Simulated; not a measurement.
# Rh(111) / 6.0 Å vacuum / Zn(0001): current against voltage

Wanted: I(V), the biased transmission and the potential profile of Rh(111) / 6.0 Å vacuum / Zn(0001).

Method: plane-wave DFT, PBEsol, PAW files; density and current solved under bias between two reservoirs (Landauer), atoms on ideal sites; PAW set soft_1, in the first sound run; inputs show where later runs differ.

### 1. The starting structure

The cell holds 23 atoms: 12 Rh and 11 Zn. Its edges and angles: a = 2.689 Å, b = 2.689 Å, c = 68.440 Å, α = 90.0°, β = 90.0°, γ = 120.0°. It derives from Rh and Zn. Regions: left lead, 12 atoms (12 Rh); right lead, 11 atoms (11 Zn). Vacuum lies along c.

### 2. Under bias

The density is solved on a 8×8 mesh with one point along the slab's normal, since vacuum closes the cell; the transmission takes a finer 18×18 mesh, because tunnelling weighs small parts of the zone. The current is taken at 300 K, and the energy step of 0.036 eV resolves that Fermi function; the density is filled with the wider smearing of 0.1 eV, which the coarser mesh needs. The outer part of each lead acts as a reservoir. Both signs of the bias are run because the two electrodes differ.

The input, input.yaml:

```yaml
crystal:
  lattice:
    - [2.6891977995, 0.0, 0.0]
    - [-1.3445988998, 2.3289136102, 0.0]
    - [0.0, 0.0, 68.4396744027]
  atoms:
    - { symbol: Rh, position: [0.0, 0.0, 0.1022798554] }
    - { symbol: Rh, position: [0.3333333333, 0.6666666667, 0.1343624278] }
    - { symbol: Rh, position: [0.6666666667, 0.3333333333, 0.1664450002] }
    - { symbol: Rh, position: [0.0, 0.0, 0.1985275726] }
    - { symbol: Rh, position: [0.3333333333, 0.6666666667, 0.230610145] }
    - { symbol: Rh, position: [0.6666666667, 0.3333333333, 0.2626927174] }
    - { symbol: Rh, position: [0.0, 0.0, 0.2947752898] }
    - { symbol: Rh, position: [0.3333333333, 0.6666666667, 0.3268578621] }
    - { symbol: Rh, position: [0.6666666667, 0.3333333333, 0.3589404345] }
    - { symbol: Rh, position: [0.0, 0.0, 0.3910230069] }
    - { symbol: Rh, position: [0.3333333333, 0.6666666667, 0.4231055793] }
    - { symbol: Rh, position: [0.6666666667, 0.3333333333, 0.4551881517] }
    - { symbol: Zn, position: [0.6666666667, 0.3333333333, 0.5428565992] }
    - { symbol: Zn, position: [0.3333333333, 0.6666666667, 0.5783429537] }
    - { symbol: Zn, position: [0.6666666667, 0.3333333333, 0.6138293083] }
    - { symbol: Zn, position: [0.3333333333, 0.6666666667, 0.6493156628] }
    - { symbol: Zn, position: [0.6666666667, 0.3333333333, 0.6848020174] }
    - { symbol: Zn, position: [0.3333333333, 0.6666666667, 0.7202883719] }
    - { symbol: Zn, position: [0.6666666667, 0.3333333333, 0.7557747265] }
    - { symbol: Zn, position: [0.3333333333, 0.6666666667, 0.791261081] }
    - { symbol: Zn, position: [0.6666666667, 0.3333333333, 0.8267474355] }
    - { symbol: Zn, position: [0.3333333333, 0.6666666667, 0.8622337901] }
    - { symbol: Zn, position: [0.6666666667, 0.3333333333, 0.8977201446] }
kpoints:
  mp_grid: { grid: [8, 8, 1] }
hamiltonian:
  xc: pbesol
  pseudopotentials: { kind: paw, paw: { folder: soft_1 }, xc_functional: pbe }
scf:
  occupations: { method: fermi_dirac, width: 0.1 }
  max_iter: 80
output:
  current_voltage:
    leads: [[5, 6], [16, 18]]
    bias: [0.5, -0.5, 1.0, -1.0]
    kmesh: [18, 18]
    de: 0.036
    electrode_ends: [11, 12]
  write_potential: true
  write_density: true
  volumetric_format: npy
  elf: true
```

The run is started by

```console
> dft run input.yaml --threads 4 --pin off --max-ram 15360MiB --backend cpu --events-out ev --progress --plain --runs-dir out
```

Numbers of over 12 decimals in the logs are rounded to 6 here.

What it wrote:

```text
Engine: dft, aarch64-unknown-linux-gnu
Pseudopotentials: kind: paw
Pseudopotential: Rh, paw, valence charge 17, recommended cutoff 420 eV (normal), soft_1/Rh.paw
Pseudopotential: Zn, paw, valence charge 12, recommended cutoff 420 eV (normal), soft_1/Zn.paw
Functional definition: PBEsol
  exchange = pbesol_x
  correlation = pbesol_c
Crystal: 23 atoms, lattice volume = 428.631 Å³
Basis set: ecut = 420 eV, 8515 PW (Γ)
Bands: 202, of which v1, the nominal top of the filled ones, is band 168 counted from 1 (167 counted from 0)
Symmetry: 6 space group operations
Space group: P3m1 (ITA 156), of the structure as read, at distance tolerance 7.5e-5 Å
k-points: 10 of 64 (time reversal used)
Non-local potential: Rh, projectors of the file, l = 0: 3, l = 1: 2, l = 2: 2, l = 3: 1
Non-local potential: Zn, projectors of the file, l = 0: 2, l = 1: 2, l = 2: 3, l = 3: 1
PAW form: soft (Blöchl's): semilocal exchange-correlation on the pseudo side does not see the compensation charge
PAW frozen core: Rh, regenerated for the run's functional, and the local potential with it (the file was generated under x = pbe(κ = 0.804, μ = 0.219515), c = pbe(β = 0.066725))
PAW frozen core: Zn, regenerated for the run's functional, and the local potential with it (the file was generated under x = pbe(κ = 0.804, μ = 0.219515), c = pbe(β = 0.066725))
PAW one-centre angular grid: Rh, 590 points (default); XC on 64 Gauss nodes
PAW one-centre angular grid: Zn, 590 points (default); XC on 64 Gauss nodes
Initial wavefunctions: pseudopotential atomic-orbital guess
Functional: x = pbesol(κ = 0.804, μ = 0.123457), c = pbesol(β = 0.046)
SCF iter   1: F=—  HF=-112164.017300 eV  |F-HF|=—  |Δ(HF+E_count)|=         —  Δρ=7.33e-2  dr2=2.26e3  ethr=3.10e-3  ⟨swp⟩=7.5  Hψ=9310  notcnv=0  defer=52
preconditioner: auto → LDOS  [metal: Δε(μ)=0.030 eV  Ē_g=7.821 eV  σ=0.100 eV  W_gap=0.07  n_scr=56 (ndim 8)  ℏωp=27.8 eV  f_vac=0.205  D(μ)=22.22/eV (n_scr^D=252)  β→1.0]
SCF iter   2: F=—  HF=-112166.738634 eV  |F-HF|=—  |Δ(HF+E_count)|=    2.72e0  Δρ=1.08e-1  dr2=1.82e2  ethr=3.10e-3  ⟨swp⟩=3.1  Hψ=5038  notcnv=0  defer=102
SCF iter   3: F=—  HF=-112153.252019 eV  |F-HF|=—  |Δ(HF+E_count)|=    1.35e1  Δρ=1.50e-2  dr2=1.69e1  ethr=3.10e-3  ⟨swp⟩=2.4  Hψ=4164  notcnv=0  defer=89
SCF iter   4: F=—  HF=-112152.977637 eV  |F-HF|=—  |Δ(HF+E_count)|=   2.74e-1  Δρ=9.93e-3  dr2=3.61e0  ethr=3.10e-3  ⟨swp⟩=2.0  Hψ=2532  notcnv=0  defer=84
SCF iter   5: F=—  HF=-112152.895944 eV  |F-HF|=—  |Δ(HF+E_count)|=   8.17e-2  Δρ=1.96e-3  dr2=1.09e0  ethr=1.07e-3  ⟨swp⟩=2.0  Hψ=2614  notcnv=0  defer=85
SCF iter   6: F=—  HF=-112152.894765 eV  |F-HF|=—  |Δ(HF+E_count)|=   1.18e-3  Δρ=8.73e-4  dr2=6.61e-2  ethr=3.25e-4  ⟨swp⟩=1.8  Hψ=2466  notcnv=0  defer=87
SCF iter   7: F=—  HF=-112152.893320 eV  |F-HF|=—  |Δ(HF+E_count)|=   1.45e-3  Δρ=1.92e-4  dr2=4.32e-2  ethr=1.97e-5  ⟨swp⟩=2.0  Hψ=2443  notcnv=0  defer=87
SCF iter   8: F=—  HF=-112152.893034 eV  |F-HF|=—  |Δ(HF+E_count)|=   2.87e-4  Δρ=9.55e-5  dr2=5.43e-3  ethr=1.28e-5  ⟨swp⟩=1.8  Hψ=2382  notcnv=0  defer=87
SCF iter   9: F=—  HF=-112152.892991 eV  |F-HF|=—  |Δ(HF+E_count)|=   4.28e-5  Δρ=7.25e-5  dr2=4.57e-4  ethr=1.62e-6  ⟨swp⟩=1.9  Hψ=2323  notcnv=0  defer=87
SCF iter  10: F=—  HF=-112152.892981 eV  |F-HF|=—  |Δ(HF+E_count)|=   9.54e-6  Δρ=1.49e-5  dr2=4.25e-6  ethr=1.36e-7  ⟨swp⟩=1.7  Hψ=2636  notcnv=0  defer=87
SCF iter  11: F=—  HF=-112152.893315 eV  |F-HF|=—  |Δ(HF+E_count)|=   3.34e-4  Δρ=1.50e-5  dr2=1.01e-6  ethr=1.27e-9  ⟨swp⟩=2.2  Hψ=3160  notcnv=0  defer=87
SCF iter  12: F=—  HF=-112152.893315 eV  |F-HF|=—  |Δ(HF+E_count)|=   1.60e-7  Δρ=4.13e-6  dr2=1.38e-7  ethr=3.00e-10  ⟨swp⟩=2.4  Hψ=3299  notcnv=0  defer=87
SCF iter  13: F=-112152.893315 eV  HF=-112152.893315 eV  |F-HF|=9.84e-8  |Δ(HF+E_count)|=   4.28e-9  Δρ=3.40e-6  dr2=9.28e-8  ethr=2.98e-11  ⟨swp⟩=14.3  Hψ=9259  notcnv=0
SCF 1 converged in 13 iterations: F = -112152.893315 eV  dr2 = 9.28e-8
  greatest PAW one-centre occupation: 0.999 electrons in one spin orbital (limit 2), on the Rh atom at site 2 (counted from 0), in its partial waves of l = 0
bias +0 V, iteration  1: dr2 5.44e-2 eV, mean Fermi level 11.6698 eV
bias +0 V, iteration  2: dr2 1.86e-3 eV, mean Fermi level 11.6703 eV
bias +0 V, iteration  3: dr2 1.10e-3 eV, mean Fermi level 11.6703 eV
bias +0 V, iteration  4: dr2 7.65e-5 eV, mean Fermi level 11.6704 eV
bias +0 V, iteration  5: dr2 9.72e-6 eV, mean Fermi level 11.6705 eV
bias +0 V, iteration  6: dr2 1.30e-6 eV, mean Fermi level 11.6705 eV
bias +0 V, iteration  7: dr2 2.10e-7 eV, mean Fermi level 11.6705 eV
bias +0 V, iteration  8: dr2 3.18e-8 eV, mean Fermi level 11.6705 eV
bias +0.5 V, iteration  1: dr2 3.11e2 eV, mean Fermi level 11.5046 eV
bias +0.5 V, iteration  2: dr2 2.03e1 eV, mean Fermi level 11.6104 eV
bias +0.5 V, iteration  3: dr2 1.08e0 eV, mean Fermi level 11.6526 eV
bias +0.5 V, iteration  4: dr2 1.17e-1 eV, mean Fermi level 11.6631 eV
bias +0.5 V, iteration  5: dr2 2.56e-5 eV, mean Fermi level 11.6695 eV
bias +0.5 V, iteration  6: dr2 3.21e-5 eV, mean Fermi level 11.6701 eV
bias +0.5 V, iteration  7: dr2 2.00e-5 eV, mean Fermi level 11.6702 eV
bias +0.5 V, iteration  8: dr2 1.28e-6 eV, mean Fermi level 11.6702 eV
bias +0.5 V, iteration  9: dr2 2.29e-7 eV, mean Fermi level 11.6702 eV
bias +0.5 V, iteration 10: dr2 5.85e-8 eV, mean Fermi level 11.6702 eV
bias -0.5 V, iteration  1: dr2 2.74e-4 eV, mean Fermi level 11.6706 eV
bias -0.5 V, iteration  2: dr2 7.36e-5 eV, mean Fermi level 11.6710 eV
bias -0.5 V, iteration  3: dr2 1.49e-5 eV, mean Fermi level 11.6718 eV
bias -0.5 V, iteration  4: dr2 5.83e-6 eV, mean Fermi level 11.6718 eV
bias -0.5 V, iteration  5: dr2 1.24e-6 eV, mean Fermi level 11.6718 eV
bias -0.5 V, iteration  6: dr2 2.38e-7 eV, mean Fermi level 11.6719 eV
bias -0.5 V, iteration  7: dr2 1.58e-8 eV, mean Fermi level 11.6719 eV
bias +1 V, iteration  1: dr2 1.22e-3 eV, mean Fermi level 11.6678 eV
bias +1 V, iteration  2: dr2 2.02e-4 eV, mean Fermi level 11.6686 eV
bias +1 V, iteration  3: dr2 3.75e-5 eV, mean Fermi level 11.6695 eV
bias +1 V, iteration  4: dr2 4.28e-6 eV, mean Fermi level 11.6696 eV
bias +1 V, iteration  5: dr2 4.04e-7 eV, mean Fermi level 11.6696 eV
bias +1 V, iteration  6: dr2 4.98e-8 eV, mean Fermi level 11.6696 eV
bias -1 V, iteration  1: dr2 3.75e-3 eV, mean Fermi level 11.6708 eV
bias -1 V, iteration  2: dr2 5.70e-4 eV, mean Fermi level 11.6699 eV
bias -1 V, iteration  3: dr2 7.71e-5 eV, mean Fermi level 11.6709 eV
bias -1 V, iteration  4: dr2 4.85e-5 eV, mean Fermi level 11.6713 eV
bias -1 V, iteration  5: dr2 3.72e-6 eV, mean Fermi level 11.6713 eV
bias -1 V, iteration  6: dr2 5.20e-7 eV, mean Fermi level 11.6713 eV
bias -1 V, iteration  7: dr2 1.09e-7 eV, mean Fermi level 11.6714 eV
bias -1 V, iteration  8: dr2 4.35e-8 eV, mean Fermi level 11.6714 eV
transmission: 160 of 1591 steps passed
transmission: 319 of 1591 steps passed
[...]
transmission: 1591 of 1591 steps passed
WARN: The output density's exchange-correlation potential varies sharply where the density is thin. Do not read a vacuum level from v_tot or v_xc, or from such a field of the output density. On a cell that repeats whose density bears no net charge and no dipole along the vacuum's axis use v_es (v_loc + v_h of the components); under efield.dipole_correction with no amplitude use v_es + v_field, which holds any externa [...]
SCF converged after 13 iterations
Free energy (F): -112152.893315 eV
Harris-Foulkes:  -112152.893315 eV  (|F-HF|=9.84e-8)
Internal energy: -112152.151481 eV  (E = F + TS)
E sigma→0 (E₀):  -112152.522398 eV
Entropy (-TS):   -0.741834 eV (-32.254 meV/atom)
Fermi energy:    11.668361 eV
--- Per-component energies (eV) ---
  E_band       = -2541.346243
  E_kinetic    = 8058.670281
  E_local      = -781138.790479  (includes V_loc(G=0)·N_el)
  E_nonlocal   = 12603.651873
  E_hartree    = 384791.569789
  E_xc         = -3259.621240
  E_vxc        = -3592.469887  (∫ρ·V_xc dr)
  E_paw        = -62920.460806  (= ΣΔE_a)
  E_vpaw       = -8055.375158  (= ΣTr[D̂ρ^β])
  E_aug_tail   = -0.001842  (compensation charges beyond the density's cutoff)
  E_ewald      = 329700.745621
  E_core_change = 12.085320  (= ΣΔE_core)
  E_smearing   = -0.741834  (= −TS)
  E_closure    = -0.000000  (closes the sum)
  Σ components = -112152.893315   (vs F -112152.893315, Δ=0.00e0)
--- Band table (eV; the first three rows and the last of 10) ---
  k-point 0: bands = [... 164 lower, 10.5958, 10.6383, 10.6383, 10.6552, 10.6552, 10.7262, 10.7262, 10.8965, ... 30 higher]
  k-point 1: bands = [... 164 lower, 10.2574, 10.2915, 10.4269, 10.5083, 10.5506, 10.6543, 10.7072, 10.7711, ... 30 higher]
  k-point 2: bands = [... 164 lower, 10.4639, 10.5441, 10.6918, 10.7357, 10.8284, 10.9581, 11.0935, 11.0950, ... 30 higher]
  k-point 9: bands = [... 164 lower, 11.8176, 11.8275, 11.8713, 11.9343, 11.9963, 12.0074, 12.1025, 12.1417, ... 30 higher]
--- Current–voltage curve ---
  leads      : [5, 6] from 7.00 to 31.15 and [16, 18] from 37.15 to 61.44 Å, reservoirs outside 22.37 and 45.98
  electrodes : end at 31.15 and 37.15 Å
  density    : 227 bands, filled at a thermal energy of 1.000e-1 eV; current at 300 K
  bias (V)   current (A)   every other point   every other energy   edges, levels   drop (V)   electrons moved   misfit (meV)   iterations
        +0      0.0000e0            0.0000e0             0.0000e0        0.0000e0     +0.000            0.00e0           53.0   8
      +0.5     2.8840e-7           2.4170e-7            2.9094e-7      5.1222e-11     +0.498           5.63e-3           51.3   10
      -0.5    -2.0594e-7          -1.9566e-7           -2.0597e-7      1.7051e-10     -0.498          -5.59e-3           53.9   7
        +1     6.3477e-7           6.2727e-7            6.3739e-7      4.2037e-10     +0.995           1.12e-2           49.3   6
        -1    -3.8162e-7          -3.4794e-7           -3.8166e-7      6.0211e-11     -0.994          -1.07e-2           54.6   8
  At 0 V the conductance is 4.5108e-7 S, 7.2024e12 S/m².
```

The job ended after 11 min (4 threads of Arm Neoverse V1, shared host; peak memory 2.8 GiB).

Reading the cycles: dr2 is the Hartree energy of the density residual (eV), the measure of convergence; HF is the Harris–Foulkes estimate of the energy, which meets the free energy F at convergence.

Numbers from this step:

```
free energy                               : -112152.8933 eV
energy at zero smearing                   : -112152.5224 eV
Fermi energy                              : 11.67 eV
conductance at 0 V                        : 7.20e12 S/m²
conductance at 0 V per cell               : 0.005822 G₀
current at 0.5 V                          : 2.88e-7 A
voltage drop at 0.5 V                     : 0.4977 V
current at -0.5 V                         : -2.06e-7 A
voltage drop at -0.5 V                    : -0.4976 V
current at 1 V                            : 6.35e-7 A
voltage drop at 1 V                       : 0.9947 V
current at -1 V                           : -3.82e-7 A
voltage drop at -1 V                      : -0.9944 V
cell area                                 : 6.263 Å²
I/V at the lowest positive bias, per cell : 0.007444 G₀
```

Cell area 6.263 Å². Current through one cell, I against bias:

| bias (V) | current through one cell, I (μA) |
| --- | --- |
| -1.000 | -0.382 |
| -0.500 | -0.206 |
| 0.000 | 0 |
| 0.500 | 0.288 |
| 1.000 | 0.635 |

Curves for up to five of the biases; the window between the two Fermi levels is ±V/2. The transmission per spin, zone mean by energy, zero at the mean Fermi level; read off at these points:

| energy (eV) | 0 V | 0.5 V | -0.5 V | 1 V | -1 V |
| --- | --- | --- | --- | --- | --- |
| -0.792 | - | - | - | 0.00714 | 0.00402 |
| -0.720 | - | - | - | 0.00533 | 0.00595 |
| -0.648 | - | - | - | 0.00454 | 0.00451 |
| -0.540 | - | 0.00698 | 0.00610 | 0.00537 | 0.00389 |
| -0.468 | - | 0.00681 | 0.00718 | 0.00738 | 0.00399 |
| -0.396 | - | 0.00556 | 0.00542 | 0.00735 | 0.00402 |
| -0.324 | - | 0.00523 | 0.00492 | 0.00846 | 0.00434 |
| -0.252 | 0.00963 | 0.00521 | 0.00481 | 0.0177 | 0.00443 |
| -0.144 | 0.00637 | 0.00531 | 0.00494 | 0.00666 | 0.00458 |
| -0.072 | 0.00605 | 0.00789 | 0.00525 | 0.00626 | 0.00455 |
| 0.000 | 0.00566 | 0.0108 | 0.00526 | 0.00625 | 0.00466 |
| 0.072 | 0.00610 | 0.00776 | 0.00546 | 0.00610 | 0.00478 |
| 0.144 | 0.00614 | 0.00764 | 0.00575 | 0.00778 | 0.00486 |
| 0.252 | 0.00654 | 0.00673 | 0.00593 | 0.0115 | 0.00529 |
| 0.324 | - | 0.00739 | 0.00604 | 0.00874 | 0.00569 |
| 0.396 | - | 0.00736 | 0.00622 | 0.00891 | 0.00623 |
| 0.468 | - | 0.00766 | 0.00667 | 0.00853 | 0.00672 |
| 0.540 | - | 0.00810 | 0.00713 | 0.00914 | 0.00723 |
| 0.648 | - | - | - | 0.00918 | 0.00817 |
| 0.720 | - | - | - | 0.00950 | 0.00890 |
| 0.792 | - | - | - | 0.01000 | 0.00966 |

Open channels of the leads at 0 V, zone mean against energy, zero at the Fermi level:

| energy (eV) | channels left | channels right |
| --- | --- | --- |
| -0.288 | 1.74 | 0.725 |
| -0.252 | 1.69 | 0.725 |
| -0.216 | 1.67 | 0.725 |
| -0.180 | 1.63 | 0.688 |
| -0.144 | 1.61 | 0.725 |
| -0.108 | 1.65 | 0.725 |
| -0.072 | 1.65 | 0.725 |
| -0.036 | 1.70 | 0.688 |
| 0.000 | 1.78 | 0.664 |
| 0.036 | 1.78 | 0.701 |
| 0.072 | 1.83 | 0.664 |
| 0.108 | 1.94 | 0.701 |
| 0.144 | 1.96 | 0.738 |
| 0.180 | 1.87 | 0.716 |
| 0.216 | 1.94 | 0.725 |
| 0.252 | 1.93 | 0.725 |
| 0.288 | 1.98 | 0.725 |

Table of Hartree potential energy less that at 0 V, planar mean by z:

| z (Å) | 0.5 V (eV) | -0.5 V (eV) | 1 V (eV) | -1 V (eV) |
| --- | --- | --- | --- | --- |
| 0.0 | -0.00645 | -0.00407 | -0.0117 | -0.0077 |
| 2.5 | 0.113 | -0.120 | 0.227 | -0.238 |
| 5.0 | 0.227 | -0.228 | 0.455 | -0.456 |
| 7.5 | 0.249 | -0.248 | 0.498 | -0.499 |
| 10.0 | 0.250 | -0.249 | 0.499 | -0.499 |
| 12.5 | 0.249 | -0.248 | 0.499 | -0.499 |
| 15.0 | 0.249 | -0.249 | 0.498 | -0.499 |
| 17.5 | 0.249 | -0.248 | 0.499 | -0.499 |
| 20.0 | 0.249 | -0.247 | 0.497 | -0.497 |
| 22.5 | 0.249 | -0.248 | 0.498 | -0.498 |
| 25.0 | 0.249 | -0.248 | 0.497 | -0.497 |
| 27.5 | 0.249 | -0.247 | 0.497 | -0.493 |
| 30.0 | 0.248 | -0.247 | 0.496 | -0.488 |
| 32.5 | 0.236 | -0.232 | 0.472 | -0.440 |
| 35.0 | -0.111 | 0.119 | -0.216 | 0.251 |
| 37.5 | -0.245 | 0.246 | -0.489 | 0.491 |
| 40.0 | -0.249 | 0.250 | -0.498 | 0.498 |
| 42.5 | -0.250 | 0.251 | -0.500 | 0.500 |
| 45.0 | -0.250 | 0.251 | -0.499 | 0.499 |
| 47.5 | -0.247 | 0.249 | -0.494 | 0.497 |
| 50.0 | -0.247 | 0.250 | -0.494 | 0.498 |
| 52.5 | -0.250 | 0.250 | -0.500 | 0.499 |
| 55.0 | -0.251 | 0.251 | -0.503 | 0.500 |
| 57.5 | -0.250 | 0.251 | -0.499 | 0.500 |
| 60.0 | -0.248 | 0.252 | -0.496 | 0.502 |
| 62.5 | -0.249 | 0.247 | -0.499 | 0.493 |
| 65.0 | -0.169 | 0.155 | -0.339 | 0.309 |
| 67.5 | -0.0512 | 0.0395 | -0.101 | 0.0789 |

Electrostatic potential energy in the ca plane at fractional y = 0.333, with atoms of Rh and Zn within 0.2 Å of it. With pseudopotentials it is smooth inside the atoms' cores, unlike the true potential.

Ten even steps from '0' (-56 eV) to '9' (17 eV), each cell a mean:
```
88889998889852248999999999998534799998999864
99999999999720016999999999996201589999999730
99999999999710016999999999995100489999999720
99999999999730027999999999996201589999999841
87789987789864468999999999998655899988899975
75579975579988889999999999999888999876799998
75578875578999999999999999999999999866799999
76679986679987789999999999999888999877899998
```
Columns run along c (16.0 Å, from fractional 0.38 to 0.62 of the cell; values clipped at the 3rd and 97th percentile), rows up along a (2.7 Å). Atoms in or near the plane, at fractional coordinates: Rh at (0.46, 0.67), Zn at (0.54, 0.67), Zn at (0.61, 0.67).

ELF in the ca plane at fractional y = 0.333, with atoms of Rh and Zn within 0.2 Å of it. It is the smooth field of the valence electrons, not physical close to the nuclei.

Values, 5 rows by 16 columns, each cell a mean:
```
0.24 0.22 0.22 0.24 0.42 0.53 0.15 0.03 0.01 0.17 0.15 0.10 0.25 0.28 0.27 0.12
0.27 0.20 0.22 0.26 0.52 0.66 0.15 0.03 0.01 0.16 0.10 0.04 0.26 0.42 0.30 0.07
0.24 0.22 0.23 0.24 0.42 0.52 0.15 0.04 0.01 0.17 0.15 0.11 0.25 0.27 0.27 0.13
0.35 0.26 0.31 0.30 0.24 0.27 0.18 0.04 0.01 0.18 0.29 0.25 0.22 0.18 0.22 0.25
0.36 0.27 0.31 0.29 0.24 0.27 0.18 0.04 0.01 0.18 0.29 0.24 0.22 0.18 0.22 0.25
```
Columns run along c (16.0 Å, from fractional 0.38 to 0.62 of the cell), rows up along a (2.7 Å). Atoms in or near the plane, at fractional coordinates: Rh at (0.46, 0.67), Zn at (0.54, 0.67), Zn at (0.61, 0.67).

Valence density in the ca plane at fractional y = 0.333, with atoms of Rh and Zn within 0.2 Å of it. It is the smooth field of the valence electrons, not physical close to the nuclei.

Ten steps, logarithmic in the rise over the least value, from '0' (0 e/Å³) to '9' (30 e/Å³), each cell a mean:
```
12211112211245542000000000001343110111100124
11111111111257763100000000002687310011101148
11110011111367863100000000002798310011101259
11111111111257762000000000002576210011100147
12211112221134431000000000001232100111110123
23321123321112211000000000000111100122110011
34431124431111110000000000000111000122210011
23321123321122221000000000000111100112110011
```
Columns run along c (16.0 Å, from fractional 0.38 to 0.62 of the cell), rows up along a (2.7 Å). Atoms in or near the plane, at fractional coordinates: Rh at (0.46, 0.67), Zn at (0.54, 0.67), Zn at (0.61, 0.67).

The biased cycles converged, and the potential of a lead differs from one period to the next by at most 55 meV, more than the few hundredths of an eV wanted.

By hand: at 1 V the transmission averages 0.00847 per spin between −V/2 and V/2, so I ≈ G0 T V = 7.748×10⁻⁵ S × 0.00847 × 1 V = 6.6e-7 A, against 6.3e-7 A from the program's sum.

### 3. Differences of the sweep

This step: plane-wave DFT, PBEsol, PAW files; density and current solved under bias between two reservoirs (Landauer), differences of the sweep; PAW set soft_1.

The dI/dV by differences by bias:

| bias (V) | dI/dV by differences (G0 a cell) |
| --- | --- |
| -0.750 | 0.00453 |
| -0.250 | 0.00532 |
| 0.250 | 0.00744 |
| 0.750 | 0.00894 |

Rectification, by row:

| \|V\| (V) | I(+V) / \|I(-V)\| |
| --- | --- |
| 0.5 | 1.4 |
| 1 | 1.663 |

(Part 1 of 2 ends here.)

[Logs are printed without paths, hosts, clocks, repeated set-up lines and the standing remarks that a program may print on its own settings, such as how far it seeks lower states.]

[Hosts, paths, dates, database ids (printed as entryN), source tags and the programs' standing remarks are cut or masked in the printed files.]
